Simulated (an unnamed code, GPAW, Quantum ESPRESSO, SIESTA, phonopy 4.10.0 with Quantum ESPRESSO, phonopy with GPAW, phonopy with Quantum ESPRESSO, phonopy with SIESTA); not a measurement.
# NaSrI3 (Pm-3m): zone-centre modes from displaced atoms

Wanted: relaxed cell and Γ modes of NaSrI3 (Pm-3m), from more than one program.

Method: DFT LDA, plane waves, GBRV ultrasoft pseudopotentials (first level), in Quantum ESPRESSO 7.5.

The structure was built from a prototype and need not be the compound's stable phase.

## (1) Starting point

The structure is cubic, space group Pm-3m (No. 221). Conventional cell: a = 6.625 Å, b = 6.625 Å, c = 6.625 Å, α = 90.00°, β = 90.00°, γ = 90.00°. Nearest to Na lie 12 I at 4.68 Å. Sr has 6 I at 3.31 Å nearest. Nearest to I lie 2 Sr at 3.31 Å. Farther neighbours and most contacts between anions are not listed.

## (2) A first look

A cheap run with smearing and empty bands tells whether the crystal has a gap, which sets the smearing width and the k meshes later on.

This step: DFT LDA, scalar-relativistic, plane waves, PAW; PAW set soft_1 (unnamed code).

The input, input.yaml:

```yaml
crystal:
  lattice:
    - [6.6248, 0.0, 0.0]
    - [0.0, 6.6248, 0.0]
    - [0.0, 0.0, 6.6248]
  atoms:
    - { symbol: Na, position: [0.0, 0.0, 0.0] }
    - { symbol: Sr, position: [0.5, 0.5, 0.5] }
    - { symbol: I, position: [0.5, 0.5, 0.0] }
    - { symbol: I, position: [0.5, 0.0, 0.5] }
    - { symbol: I, position: [0.0, 0.5, 0.5] }
kpoints:
  mp_grid: { grid: [4, 4, 4] }
hamiltonian:
  xc: lda
  pseudopotentials: { kind: paw, paw: { folder: soft_1 }, xc_functional: pbe }
scf:
  occupations: { method: gaussian, width: 0.1 }
output:
  forces: true
  stress: true
  eigenvalues: true
```

Command:

```bash
$ dft run input.yaml --threads 4 --pin off --max-ram 9216MiB --backend cpu --events-out ev --progress --plain --runs-dir out
```

Numbers of over 12 decimals in the logs are rounded to 6 here.

The program printed:

```text
Engine: dft, x86_64-unknown-linux-gnu
Pseudopotentials: kind: paw
Pseudopotential: Na, paw, valence charge 9, recommended cutoff 420 eV (normal), soft_1/Na.paw
Pseudopotential: Sr, paw, valence charge 10, recommended cutoff 420 eV (normal), soft_1/Sr.paw
Pseudopotential: I, paw, valence charge 17, recommended cutoff 420 eV (normal), soft_1/I.paw
Functional definition: SPW92
  exchange = slater_x
  correlation = pw_c
Crystal: 5 atoms, lattice volume = 290.749 Å³
Basis set: ecut = 420 eV, 5695 PW (Γ)
Bands: 42, of which v1, the nominal top of the filled ones, is band 35 counted from 1 (34 counted from 0)
Symmetry: 48 space group operations
Space group: Pm-3m (ITA 221), of the structure as read, at distance tolerance 6.6e-5 Å
k-points: 10 of 64
Non-local potential: Na, projectors of the file, l = 0: 3, l = 1: 2, l = 2: 1
Non-local potential: Sr, projectors of the file, l = 0: 3, l = 1: 2, l = 2: 2
[...]
--- Forces (eV/Å), atoms counted from 1 ---
  atom   1  Na    -0.00000000     0.00000000     0.00000000
  atom   2  Sr    -0.00000000    -0.00000000    -0.00000000
  atom   3  I      0.00000000     0.00000000    -0.00000000
  atom   4  I      0.00000000    -0.00000000    -0.00000000
  atom   5  I      0.00000000     0.00000000     0.00000000
  max |Σ_I F_I| component: 9.14e-29 eV/Å
--- Stress (GPa, compression-positive) ---
       -2.133342       0.000000       0.000000
        0.000000      -2.133342       0.000000
        0.000000       0.000000      -2.133342
  P = ⅓ Tr σ = -2.1333 GPa (-21.333 kbar)
--- Band table (eV; the first three rows and the last of 10) ---
  k-point 0: bands = [... 31 lower, 0.4745, 0.6236, 0.6236, 0.6236, 3.1691, 4.9822, 4.9822, 4.9822, ... 2 higher]
  k-point 1: bands = [... 31 lower, 0.3639, 0.4311, 0.5831, 0.5831, 3.5722, 5.0202, 5.2636, 5.3847, ... 2 higher]
  k-point 2: bands = [... 31 lower, 0.1983, 0.3892, 0.5748, 0.5748, 4.1455, 4.9668, 5.0605, 5.7609, ... 2 higher]
  k-point 9: bands = [... 31 lower, -0.2978, 0.9003, 0.9003, 0.9003, 3.6830, 6.3142, 6.3142, 6.3142, ... 2 higher]
[key lines of the parts left out:]
SCF converged after 9 iterations
Free energy (F): -26984.652569 eV
Fermi energy:    2.039066 eV
```

Run time: 2.7 s. Hardware: 4 threads of Intel Xeon at 2.70GHz, shared host; peak memory 0.62 GiB.

Numbers from this step:

```
pressure          : -2.133 GPa
gap on the k-mesh : 2.269 eV
volume per atom   : 58.15 Å³
```

A gap of 2.3 eV opens on this mesh, so the crystal is taken as an insulator; the start stands at -2.1 GPa.

## (3) The level's own cell, Quantum ESPRESSO LDA

A level has its own equilibrium cell, which is sought here; levels that aren't relaxed below take the first one's cell. Plane waves with GBRV ultrasoft potentials: the basis doesn't move with the atoms and converges with the cutoff.

This step: DFT LDA, plane waves, GBRV ultrasoft pseudopotentials (Quantum ESPRESSO 7.5).

The input, relax.py:

```python
import os
import numpy as np
from ase.io import read, write
from ase.calculators.espresso import Espresso, EspressoProfile
from ase.constraints import FixSymmetry
from ase.optimize import BFGS
from ase.filters import FrechetCellFilter

def calculator(label):
    return Espresso(profile=EspressoProfile(command='mpirun -n 4 pw.x -nk 4', pseudo_dir=os.path.abspath('pseudo')), directory=label,
                    pseudopotentials={'Na': 'Na.upf', 'Sr': 'Sr.upf', 'I': 'I.upf'}, kpts=(4, 4, 4),
                    input_data=dict(ecutwfc=61.0, ecutrho=366.0, occupations='smearing', smearing='gaussian', degauss=0.002, conv_thr=1e-10,
                                    mixing_beta=0.7, electron_maxstep=200, tprnfor=True, tstress=True, disk_io='none'))

atoms = read('POSCAR')
atoms.set_constraint(FixSymmetry(atoms, symprec=1e-3))
atoms.calc = calculator('relax')
opt = BFGS(FrechetCellFilter(atoms), trajectory='relax.traj')
if not opt.run(fmax=0.002, steps=80):
    raise RuntimeError('relaxation not converged')
print('cell', atoms.cell.cellpar().round(4), 'volume per atom', round(atoms.get_volume() / len(atoms), 4))
```

The input, POSCAR:

```
Na Sr I 
 1.0000000000000000
     6.6247999999999996    0.0000000000000000    0.0000000000000000
     0.0000000000000000    6.6247999999999996    0.0000000000000000
     0.0000000000000000    0.0000000000000000    6.6247999999999996
 Na  Sr  I  
   1   1   3
Direct
  0.0000000000000000  0.0000000000000000  0.0000000000000000
  0.5000000000000000  0.5000000000000000  0.5000000000000000
  0.5000000000000000  0.5000000000000000  0.0000000000000000
  0.5000000000000000  0.0000000000000000  0.5000000000000000
  0.0000000000000000  0.5000000000000000  0.5000000000000000
```

Command:

```bash
$ python relax.py
```

The program printed:

```text
[clock times left out]
Step          Energy          fmax
BFGS:    0    -4896.042213        0.778863
BFGS:    1    -4896.067868        0.759627
BFGS:    2    -4896.401860        0.335712
BFGS:    3    -4896.456678        0.118355
BFGS:    4    -4896.463734        0.011444
BFGS:    5    -4896.463744        0.000306
cell [ 6.1994  6.1994  6.1994 90.     90.     90.    ] volume per atom 47.6509
```

The steps of the relaxation:

| step | energy less that of the first step (eV) | volume (Å³) |
| --- | --- | --- |
| 1 | 0.0000 | 290.75 |
| 2 | -0.0257 | 288.81 |
| 3 | -0.3596 | 256.16 |
| 4 | -0.4145 | 232.93 |
| 5 | -0.4215 | 238.78 |
| 6 | -0.4215 | 238.25 |

```
conventional cell, symmetrised  before  after   change
                         a (Å)   6.625  6.199   -6.4 %
                         b (Å)   6.625  6.199   -6.4 %
                         c (Å)   6.625  6.199   -6.4 %
              volume (Å³/atom)   58.15  47.65  -18.1 %
```

The relaxed structure:

```
CELL_PARAMETERS angstrom
6.19936 0.00000 0.00000
0.00000 6.19936 0.00000
0.00000 0.00000 6.19936
ATOMIC_POSITIONS crystal
Na 0.00000 0.00000 0.00000
Sr 0.50000 0.50000 0.50000
I 0.50000 0.50000 0.00000
I 0.50000 0.00000 0.50000
I 0.00000 0.50000 0.50000
```

Numbers from this step:

- volume per atom: 47.65 Å³

The cutoff is raised for this step, since the stress converges more slowly than the forces and a low one would shrink the cell.

## (4) Forces on displaced atoms, Quantum ESPRESSO LDA (own cell)

At the zone centre all cells move alike, so single atoms of the unit cell are moved, by 0.03 Å along the few directions that symmetry leaves unlike.

The input, forces.py:

```python
import os
import numpy as np
from ase.io import read, write
from ase.calculators.espresso import Espresso, EspressoProfile
from glob import glob

def calculator(label):
    return Espresso(profile=EspressoProfile(command='mpirun -n 4 pw.x -nk 4', pseudo_dir=os.path.abspath('pseudo')), directory=label,
                    pseudopotentials={'Na': 'Na.upf', 'Sr': 'Sr.upf', 'I': 'I.upf'}, kpts=(4, 4, 4),
                    input_data=dict(ecutwfc=45.0, ecutrho=270.0, occupations='smearing', smearing='gaussian', degauss=0.002, conv_thr=1e-10,
                                    mixing_beta=0.7, electron_maxstep=200, tprnfor=True, tstress=False, disk_io='none'))

forces = []
for name in sorted(glob('POSCAR-*')):
    atoms = read(name, format='vasp')
    atoms.calc = calculator(name.replace('POSCAR', 'disp'))
    forces.append(atoms.get_forces())
    print(name, 'energy', round(atoms.get_potential_energy(), 6), 'eV  largest force', round(float(abs(forces[-1]).max()), 5), 'eV/A', flush=True)
np.save('forces.npy', np.array(forces))
```

The input, POSCAR:

```
Na Sr I 
 1.0000000000000000
     6.1993625999999997    0.0000000000000000    0.0000000000000000
     0.0000000000000000    6.1993625999999997    0.0000000000000000
     0.0000000000000000    0.0000000000000000    6.1993625999999997
 Na  Sr  I  
   1   1   3
Direct
  0.0000000000000000  0.0000000000000000  0.0000000000000000
  0.5000000000000000  0.5000000000000000  0.5000000000000000
  0.5000000000000000  0.5000000000000000  0.0000000000000000
  0.5000000000000000  0.0000000000000000  0.5000000000000000
  0.0000000000000000  0.5000000000000000  0.5000000000000000
```

The input, displace.py:

```python
import phonopy
from phonopy.interface.calculator import read_crystal_structure, write_supercells_with_displacements

cell, info = read_crystal_structure('POSCAR', interface_mode='vasp')
ph = phonopy.Phonopy(cell, supercell_matrix=[1, 1, 1], primitive_matrix='P')
ph.generate_displacements(distance=0.03)
write_supercells_with_displacements('vasp', ph.supercell, ph.supercells_with_displacements)
ph.save('phonopy_disp.yaml')
print(len(ph.supercells_with_displacements), 'displaced supercells of', len(ph.supercell), 'atoms')
```

Command:

```bash
$ python displace.py
$ python forces.py
```

The program printed:

```text
POSCAR-001 energy -4896.461742 eV  largest force 0.01508 eV/A
POSCAR-002 energy -4896.459285 eV  largest force 0.15383 eV/A
POSCAR-003 energy -4896.460107 eV  largest force 0.12905 eV/A
```

The largest force components lie between 0.015 and 0.15 eV/Å. The forces are taken at 45 Ry, well under the cutoff of the relaxation, so they carry a larger basis error.

## (5) Force constants by phonopy, Quantum ESPRESSO LDA (own cell)

Forces over shifts give the constants, symmetry fills in the rest, and the drift of the forces is removed so that the acoustic modes vanish at Γ.

The input, phonons.py:

```python
import numpy as np
import phonopy

ph = phonopy.load('phonopy_disp.yaml', produce_fc=False, is_nac=False)
f = np.load('forces.npy')
ph.forces = f - f.mean(axis=1, keepdims=True)
ph.produce_force_constants()
ph.symmetrize_force_constants()
ph.run_qpoints([[0, 0, 0]])
print('THz', np.round(ph.qpoints.frequencies[0], 3))
ph.set_irreps([0, 0, 0], degeneracy_tolerance=0.05)
ph.show_irreps()
```

Command:

```bash
$ python phonons.py
```

The program printed:

```text
THz [-2.438 -2.438 -2.438 -0.737 -0.737 -0.737 -0.     0.     0.     1.005
  1.005  1.005  4.943  4.943  4.943]

-------------------------------
  Irreducible representations
-------------------------------
q-point: [0. 0. 0.]
Point group: m-3m
Point group at q-point: m-3m

Original rotation matrices:

     1         2         3         4         5         6
 --------  --------  --------  --------  --------  --------
  1  0  0  -1  0  0   0 -1  0   0  1  0  -1  0  0   1  0  0
  0  1  0   0 -1  0   1  0  0  -1  0  0   0 -1  0   0  1  0
  0  0  1   0  0 -1   0  0  1   0  0 -1   0  0  1   0  0 -1

     7         8         9        10        11        12
 --------  --------  --------  --------  --------  --------
  0  1  0   0 -1  0   1  0  0  -1  0  0   0 -1  0   0  1  0
 -1  0  0   1  0  0   0 -1  0   0  1  0  -1  0  0   1  0  0
  0  0  1   0  0 -1   0  0 -1   0  0  1   0  0 -1   0  0  1

    13        14        15        16        17        18
 --------  --------  --------  --------  --------  --------
 -1  0  0   1  0  0   0  1  0   0 -1  0   0  0  1   0  0 -1
  0  1  0   0 -1  0   1  0  0  -1  0  0   1  0  0  -1  0  0
  0  0 -1   0  0  1   0  0 -1   0  0  1   0  1  0   0 -1  0

    19        20        21        22        23        24
 --------  --------  --------  --------  --------  --------
  0  0  1   0  0 -1   0  0  1   0  0 -1   0  0  1   0  0 -1
  0 -1  0   0  1  0  -1  0  0   1  0  0   0  1  0   0 -1  0
  1  0  0  -1  0  0   0 -1  0   0  1  0  -1  0  0   1  0  0

    25        26        27        28        29        30
 --------  --------  --------  --------  --------  --------
  0  0 -1   0  0  1   0  0 -1   0  0  1   0  0 -1   0  0  1
  1  0  0  -1  0  0   0 -1  0   0  1  0  -1  0  0   1  0  0
  0 -1  0   0  1  0  -1  0  0   1  0  0   0  1  0   0 -1  0

    31        32        33        34        35        36
 --------  --------  --------  --------  --------  --------
  0  0 -1   0  0  1   0  1  0   0 -1  0   1  0  0  -1  0  0
[...]
37        38        39        40        41        42
 --------  --------  --------  --------  --------  --------
[...]
43        44        45        46        47        48
 --------  --------  --------  --------  --------  --------
[...]
Transformation matrix:

 1.000  0.000  0.000
 0.000  1.000  0.000
 0.000  0.000  1.000

Rotation matrices after transformation matrix:

     E         i        C4        S4       C4^2       sgh
 --------  --------  --------  --------  --------  --------
[...]
C4        S4       C4^2       sgh       C2        sgd
 --------  --------  --------  --------  --------  --------
[...]
C4^2       sgh       C2        sgd       C3        S6
 --------  --------  --------  --------  --------  --------
[...]
C2        sgd       C3        S6        C4        S4
 --------  --------  --------  --------  --------  --------
[...]
C3        S6        C2        sgd       C3        S6
 --------  --------  --------  --------  --------  --------
[...]
C4        S4        C3        S6        C4        S4
 --------  --------  --------  --------  --------  --------
[...]
0  1  0   0 -1  0   0  0  1   0  0 -1   0  0  1   0  0 -1
  1  0  0  -1  0  0   1  0  0  -1  0  0   0 -1  0   0  1  0

    C3        S6        C2        sgd       C3        S6
 --------  --------  --------  --------  --------  --------
  0 -1  0   0  1  0  -1  0  0   1  0  0   0 -1  0   0  1  0
  0  0  1   0  0 -1   0  0  1   0  0 -1   0  0 -1   0  0  1
 -1  0  0   1  0  0   0  1  0   0 -1  0   1  0  0  -1  0  0

    C2        sgd       C3        S6        C4        S4
 --------  --------  --------  --------  --------  --------
 -1  0  0   1  0  0   0  1  0   0 -1  0   1  0  0  -1  0  0
  0  0 -1   0  0  1   0  0 -1   0  0  1   0  0 -1   0  0  1
  0 -1  0   0  1  0  -1  0  0   1  0  0   0  1  0   0 -1  0

Character table:

  1 (  -2.438): T1u
    ( 3,   0.0) ( 3, 180.0) ( 1,   0.0) ( 1, 180.0) ( 1, 180.0) ( 1,   0.0)
    ( 1,   0.0) ( 1, 180.0) ( 1, 180.0) ( 1,   0.0) ( 1, 180.0) ( 1,   0.0)
    ( 1, 180.0) ( 1,   0.0) ( 1, 180.0) ( 1,   0.0) ( 0,   0.0) ( 0,   0.0)
    ( 1, 180.0) ( 1,   0.0) ( 0,   0.0) ( 0,   0.0) ( 1,   0.0) ( 1, 180.0)
    ( 0,   0.0) ( 0,   0.0) ( 1, 180.0) ( 1,   0.0) ( 0,   0.0) ( 0,   0.0)
    ( 1,   0.0) ( 1, 180.0) ( 0,   0.0) ( 0,   0.0) ( 1,   0.0) ( 1, 180.0)
    ( 0,   0.0) ( 0,   0.0) ( 1, 180.0) ( 1,   0.0) ( 0,   0.0) ( 0,   0.0)
    ( 1, 180.0) ( 1,   0.0) ( 0,   0.0) ( 0,   0.0) ( 1,   0.0) ( 1, 180.0)

  4 (  -0.737): T2u
    ( 3,   0.0) ( 3, 180.0) ( 1, 180.0) ( 1,   0.0) ( 1, 180.0) ( 1,   0.0)
    ( 1, 180.0) ( 1,   0.0) ( 1, 180.0) ( 1,   0.0) ( 1,   0.0) ( 1, 180.0)
    ( 1, 180.0) ( 1,   0.0) ( 1,   0.0) ( 1, 180.0) ( 0,   0.0) ( 0,   0.0)
    ( 1,   0.0) ( 1, 180.0) ( 0,   0.0) ( 0,   0.0) ( 1, 180.0) ( 1,   0.0)
    ( 0,   0.0) ( 0,   0.0) ( 1,   0.0) ( 1, 180.0) ( 0,   0.0) ( 0,   0.0)
    ( 1, 180.0) ( 1,   0.0) ( 0,   0.0) ( 0,   0.0) ( 1, 180.0) ( 1,   0.0)
    ( 0,   0.0) ( 0,   0.0) ( 1,   0.0) ( 1, 180.0) ( 0,   0.0) ( 0,   0.0)
    ( 1,   0.0) ( 1, 180.0) ( 0,   0.0) ( 0,   0.0) ( 1, 180.0) ( 1,   0.0)

  7 (  -0.000): T1u
[...]
10 (   1.005): T1u
[...]
13 (   4.943): T1u
    ( 3,   0.0) ( 3, 180.0) ( 1,   0.0) ( 1, 180.0) ( 1, 180.0) ( 1,   0.0)
    ( 1,   0.0) ( 1, 180.0) ( 1, 180.0) ( 1,   0.0) ( 1, 180.0) ( 1,   0.0)
    ( 1, 180.0) ( 1,   0.0) ( 1, 180.0) ( 1,   0.0) ( 0,   0.0) ( 0,   0.0)
    ( 1, 180.0) ( 1,   0.0) ( 0,   0.0) ( 0,   0.0) ( 1,   0.0) ( 1, 180.0)
    ( 0,   0.0) ( 0,   0.0) ( 1, 180.0) ( 1,   0.0) ( 0,   0.0) ( 0,   0.0)
    ( 1,   0.0) ( 1, 180.0) ( 0,   0.0) ( 0,   0.0) ( 1,   0.0) ( 1, 180.0)
    ( 0,   0.0) ( 0,   0.0) ( 1, 180.0) ( 1,   0.0) ( 0,   0.0) ( 0,   0.0)
    ( 1, 180.0) ( 1,   0.0) ( 0,   0.0) ( 0,   0.0) ( 1,   0.0) ( 1, 180.0)
```

Numbers from this step:

```
highest optical zone-centre mode (no LO-TO term) : 164.9 cm⁻¹
lowest optical zone-centre mode                  : -81.34 cm⁻¹
```

No LO-TO term; unit eigenvectors of the mass-weighted matrix. Modes at Γ, with each element's share of the kinetic energy (negative means imaginary):

```csv
mode,frequency (cm⁻¹),symmetry,Na %,Sr %,I %
1,-81.3,T1u,91,0,9
2,-81.3,T1u,91,0,9
3,-81.3,T1u,91,0,9
4,-24.6,T2u,0,0,100
5,-24.6,T2u,0,0,100
6,-24.6,T2u,0,0,100
7,0.0,T1u,5,18,77
8,0.0,T1u,5,18,77
9,0.0,T1u,5,18,77
10,33.5,T1u,5,29,66
11,33.5,T1u,5,29,66
12,33.5,T1u,5,29,66
13,164.9,T1u,0,53,47
14,164.9,T1u,0,53,47
15,164.9,T1u,0,53,47
```

Displacements in mode 3 (-81.3 cm⁻¹), the largest set to 1:
```
Na1  1.00  0.00  0.00
Sr2  0.01  0.00  0.00
I3  -0.10  0.00  0.00
I4  -0.10  0.00  0.00
I5   0.00  0.00  0.00
```

Displacements in mode 4 (-24.6 cm⁻¹), the largest set to 1:
```
Na1  0.00  0.00  0.00
Sr2  0.00  0.00  0.00
I3   0.29  0.02  0.00
I4  -0.29  0.00  1.00
I5   0.00 -0.02 -1.00
```

The lowest optical mode at Γ is imaginary, 81i cm⁻¹.

## (6) Forces on displaced atoms, GPAW LDA dzp

Atomic orbitals (dzp) on a grid make a smaller and less complete basis than plane waves.

This step: DFT LDA, scalar-relativistic, numerical atomic orbitals (dzp), GPAW PAW setups (GPAW 26.7.0).

The input, forces.py:

```python
import os
import numpy as np
from ase.io import read, write
from gpaw import GPAW, FermiDirac
from glob import glob
from ase.parallel import parprint, world

def calculator(label):
    return GPAW(mode='lcao', basis='dzp', h=0.14, xc='LDA', kpts={'size': (4, 4, 4), 'gamma': True},
                occupations=FermiDirac(0.01), convergence={'density': 1e-7}, maxiter=200, txt=label + '.txt')

forces = []
for name in sorted(glob('POSCAR-*')):
    atoms = read(name, format='vasp')
    atoms.calc = calculator(name.replace('POSCAR', 'disp'))
    forces.append(atoms.get_forces())
    parprint(name, 'energy', round(atoms.get_potential_energy(), 6), 'eV  largest force', round(float(abs(forces[-1]).max()), 5), 'eV/A', flush=True)
if world.rank == 0:
    np.save('forces.npy', np.array(forces))
```

POSCAR is that of step 4.

displace.py is that of step 4.

Command:

```bash
$ python displace.py
$ mpirun -n 4 gpaw python forces.py
```

The program printed:

```text
POSCAR-001 energy -15.091056 eV  largest force 0.01692 eV/A
POSCAR-002 energy -15.088655 eV  largest force 0.16628 eV/A
POSCAR-003 energy -15.089671 eV  largest force 0.13341 eV/A
```

Worked out from the results:

- net force left over, by displaced cell: 3.90e-4, 0.00216, 0.00565 eV/Å

The largest force components lie between 0.017 and 0.17 eV/Å.

(Continued in part 2 of 3.)

[Host names and launcher messages were left out of these logs when they were recorded.]

[Logs are printed without paths, hosts, clocks, repeated set-up lines and the standing remarks that a program may print on its own settings, such as how far it seeks lower states.]

[Hosts, paths, dates, database ids (printed as entryN), source tags and the programs' standing remarks are cut or masked in the printed files.]
